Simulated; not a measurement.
# Levels of theory for the phonons of RbLiPdC2 (built on the sites of a database entry of Rb2PdC2), part 3 of 3

Aim: how much do the phonons of RbLiPdC2 (built on the sites of a database entry of Rb2PdC2) hang on the functional and the potentials, and what does each cost?

DFT PBEsol, scalar-relativistic, plane waves, PAW (the session's first sound run).

So far, highest optical mode at the zone centre (no LO-TO term) (cm⁻¹): step 5 (phonons at this level, cutoff 420 eV, task phonons by …, PBEsol, PAW) 1837; step 7 (LDA, PAW, cell volume -4.6 %) 1868; step 9 (PBE, PAW, cell volume +5.3 %) 1826; step 11 (RPBE, PAW, cell volume +11.0 %) 1806.

The structure was built from a prototype and need not be the compound's stable phase.

### Step 13. Phonons at this level, cutoff 420 eV, task phonons by linear response (run 5)

Input file input.yaml:

```yaml
crystal:
  lattice:
    - [5.1020658283, -3.0759e-06, 0.0]
    - [-2.5510302504, 4.418520157, 0.0]
    - [0.0, 0.0, 5.2681910012]
  atoms:
    - { symbol: Rb, position: [0.3333333333, 0.6666666667, 0.3559180768] }
    - { symbol: Li, position: [0.6666666667, 0.3333333333, 0.8424476761] }
    - { symbol: Pd, position: [0.0, 0.0, -0.0675561617] }
    - { symbol: C, position: [0.0, 0.0, 0.3139349992] }
    - { symbol: C, position: [0.0, 0.0, 0.5552554098] }
kpoints:
  mp_grid: { grid: [6, 6, 6] }
hamiltonian:
  xc: revpbe
scf:
  occupations: { method: fixed }
output:
  eigenvalues: true
phonons:
  method: dfpt
  dielectric: true
  rigid_motions: translations
```

On the command line:

```
dft run input.yaml --threads 8 --pin off --max-ram 14336MiB --backend cpu --events-out ev --progress --plain --runs-dir out
```

The job ended after 92 s (8 threads of Arm Neoverse V2, shared host; peak memory 3.6 GiB; 11 min of CPU time).

The highest optical mode at the zone centre (no LO-TO term) is 1809.9 cm⁻¹, -27.4 cm⁻¹ against the base run, at a volume +9.8 % from the base. Acoustic zeros apart, the lowest mode solved is real, 24.8 cm⁻¹.

The log warns of the k mesh: “the force constants stand on the 6×6×6 k-mesh, whose period is 10.48 times the interband length at k = (0.0000, -0.5000, -0.5000), direct gap 0.938 eV, under 14: take them and everything formed from them as unconverged”.

### Step 14. Relaxation at the next level, cutoff 500 eV, level r2SCAN+rVV10, PAW

The meta-GGA r2SCAN uses the kinetic energy density and often gives cells nearer experiment than a GGA. The rVV10 kernel adds long-range dispersion to the meta-GGA, which matters where layers or molecules are weakly bound. The cell is relaxed at this level first, starting from the base cell; the level goes from PBEsol, PAW to r2SCAN+rVV10, PAW, with a cutoff of 500 eV. More than one thing changes, so a shift can't be laid on one alone.

This step: DFT r2SCAN+rVV10, scalar-relativistic, plane waves, PAW.

Input file input.yaml:

```yaml
crystal:
  lattice:
    - [4.9020718397, -2.9553e-06, 0.0]
    - [-2.4510333605, 4.245320222, 0.0]
    - [0.0, 0.0, 5.1991044126]
  atoms:
    - { symbol: Rb, position: [0.3333333333, 0.6666666667, 0.3222507774] }
    - { symbol: Li, position: [0.6666666667, 0.3333333333, 0.7998857971] }
    - { symbol: Pd, position: [0.0, 0.0, -0.042929062] }
    - { symbol: C, position: [0.0, 0.0, 0.3384919836] }
    - { symbol: C, position: [0.0, 0.0, 0.5823005041] }
kpoints:
  mp_grid: { grid: [6, 6, 6] }
hamiltonian:
  xc: r2scan
  dispersion: rvv10
scf:
  occupations: { method: fixed }
output:
  forces: true
  stress: true
  eigenvalues: true
  write_density: true
  write_potential: true
  elf: true
  volumetric_format: npy
relax:
  adjacent_minimum: "off"
  f_tol: 0.001
  max_steps: 60
  cell: { stress_tol: 0.01 }
```

Elapsed: 49 s, on 8 threads; peak memory 0.8 GiB.

The volume is 21.75 Å³/atom, +0.5 % against the base level.

### Step 15. Phonons at this level, cutoff 500 eV, task phonons by finite displacements

Phonons at this level's own cell. They come from finite displacements.

Input file input.yaml:

```yaml
crystal:
  lattice:
    - [4.9015500307, -2.955e-06, 0.0]
    - [-2.4507724563, 4.244868322, 0.0]
    - [0.0, 0.0, 5.2271452377]
  atoms:
    - { symbol: Rb, position: [0.3333333333, 0.6666666667, 0.310228744] }
    - { symbol: Li, position: [0.6666666667, 0.3333333333, 0.7834997239] }
    - { symbol: Pd, position: [0.0, 0.0, -0.0343630399] }
    - { symbol: C, position: [0.0, 0.0, 0.3497942356] }
    - { symbol: C, position: [0.0, 0.0, 0.5908403366] }
kpoints:
  mp_grid: { grid: [6, 6, 6] }
hamiltonian:
  xc: r2scan
  dispersion: rvv10
scf:
  occupations: { method: fixed }
output:
  eigenvalues: true
phonons:
  method: fd
  supercell: [1, 1, 1]
```

The job ended after 3.8 min (8 threads; peak memory 3.5 GiB).

Without the LO-TO term. Patterns of degenerate modes are one choice out of their space. The modes at Γ (shares of kinetic energy by element, %):

```
mode  frequency (cm⁻¹)  symmetry  Rb %  Li %  Pd %  C %
   1               0.0  acoustic    38     3    48   11
   2               0.0  acoustic    38     3    48   11
   3               0.0  acoustic    38     3    48   11
   4              45.6        A1    56     2    33    8
   5              81.0         E     0    92     4    4
   6              81.0         E     0    92     4    4
   7             125.3         E    57     4    39    1
   8             125.3         E    57     4    39    1
   9             179.7        A1     5    94     0    0
  10             303.6         E     2     2     8   89
  11             303.6         E     2     2     8   89
  12             407.1         E     3     0     1   96
  13             407.1         E     3     0     1   96
  14             539.8        A1     0     0    19   81
  15            1875.2        A1     0     0     0  100
```

The highest optical mode at the zone centre (no LO-TO term) is 1875.2 cm⁻¹, +37.8 cm⁻¹ against the base run, at a volume +0.5 % from the base. Acoustic zeros apart, the lowest mode solved is real, 45.6 cm⁻¹.

### Step 16. Side by side

Times are for 8 threads of Arm Neoverse V2, shared host. The series side by side:

```
no.              level  highest optical mode at the zone centre (no LO-TO term) (cm⁻¹)  volume per atom (Å³)  lowest optical zone-centre mode (cm⁻¹)     time  memory (GiB)
  1        PBEsol, PAW                                                            1837                 21.64                                   40.93     78 s           3.4
  2           LDA, PAW                                                            1868                 20.64                                   44.18     75 s           3.3
  3           PBE, PAW                                                            1826                 22.80                                   32.37     83 s           3.5
  4          RPBE, PAW                                                            1806                 24.02                                   18.97     94 s           3.6
  5        revPBE, PAW                                                            1810                 23.75                                   24.83     92 s           3.6
  6  r2SCAN+rVV10, PAW                                                            1875                 21.75                                   45.65  3.8 min           3.5
```

### Step 17. The ladder

All rungs together, with their cost.

Cost is the CPU time of the rung's last relaxation and its phonon run, which differ in method or in what they compute, so the costs are not like for like. Ladder, by row:

```
            level  volume (Å³/atom)  gap on mesh (eV)  highest optical mode at Γ (cm⁻¹)  lowest solved mode, acoustic zeros apart (cm⁻¹)  highest frequency (cm⁻¹)  zero-point energy (eV/cell)  mean ε∞  core-minutes
      PBEsol, PAW             21.64             0.976                              1837                                             40.9                         –                            –    6.856          10.1
         LDA, PAW             20.64              1.03                              1868                                             44.2                         –                            –    6.873          11.2
         PBE, PAW              22.8             0.945                              1826                                             32.4                         –                            –     6.65          12.7
        RPBE, PAW             24.02             0.913                              1806                                               19                         –                            –    6.561          14.3
      revPBE, PAW             23.75             0.938                              1810                                             24.8                         –                            –    6.514          14.2
r2SCAN+rVV10, PAW             21.75             1.239                              1875                                             45.6                         –                            –        –          35.9
```

### Step 18. Summary of results

| Item | Value |
| --- | --- |
| highest optical mode at the zone centre (no LO-TO term), PBEsol, PAW | 1837 cm⁻¹ |
| highest optical mode at the zone centre (no LO-TO term), LDA, PAW | 1868 cm⁻¹ |
| highest optical mode at the zone centre (no LO-TO term), PBE, PAW | 1826 cm⁻¹ |
| highest optical mode at the zone centre (no LO-TO term), RPBE, PAW | 1806 cm⁻¹ |
| highest optical mode at the zone centre (no LO-TO term), revPBE, PAW | 1810 cm⁻¹ |
| highest optical mode at the zone centre (no LO-TO term), r2SCAN+rVV10, PAW | 1875 cm⁻¹ |

What this shows: Across the rungs the highest optical mode at the zone centre (no LO-TO term) spans 1806 cm⁻¹ (RPBE, PAW) to 1875 cm⁻¹ (r2SCAN+rVV10, PAW), a spread of 3.8 % of the base value, while the cell spans 20.64 (LDA, PAW) to 24.02 Å³/atom (RPBE, PAW). The phonon runs cost from 9.2 min (LDA, PAW) to 30 min (r2SCAN+rVV10, PAW) of CPU time. The rungs differ in method, mesh or in what they compute (field response, Raman tensors), so these times are not like for like. The lowest optical mode at Γ spans 19 cm⁻¹ (RPBE, PAW) to 46 cm⁻¹ (r2SCAN+rVV10, PAW). With the field response the log warns that the k mesh is coarse for the force constants too, so the frequencies may not be converged. In at least one run the field response is not settled by the k meshes in reach, so its dielectric tensor, Born charges and longitudinal modes are rough. The starting cell was built on a prototype and not taken from a measurement, so the phase need not exist. These are harmonic frequencies at zero temperature: anharmonic shifts, linewidths and thermal expansion are left out.

[Logs are printed without paths, hosts, clocks, repeated set-up lines and the standing remarks that a program may print on its own settings, such as how far it seeks lower states.]

[Hosts, paths, dates, database ids (printed as entryN), source tags and the programs' standing remarks are cut or masked in the printed files.]
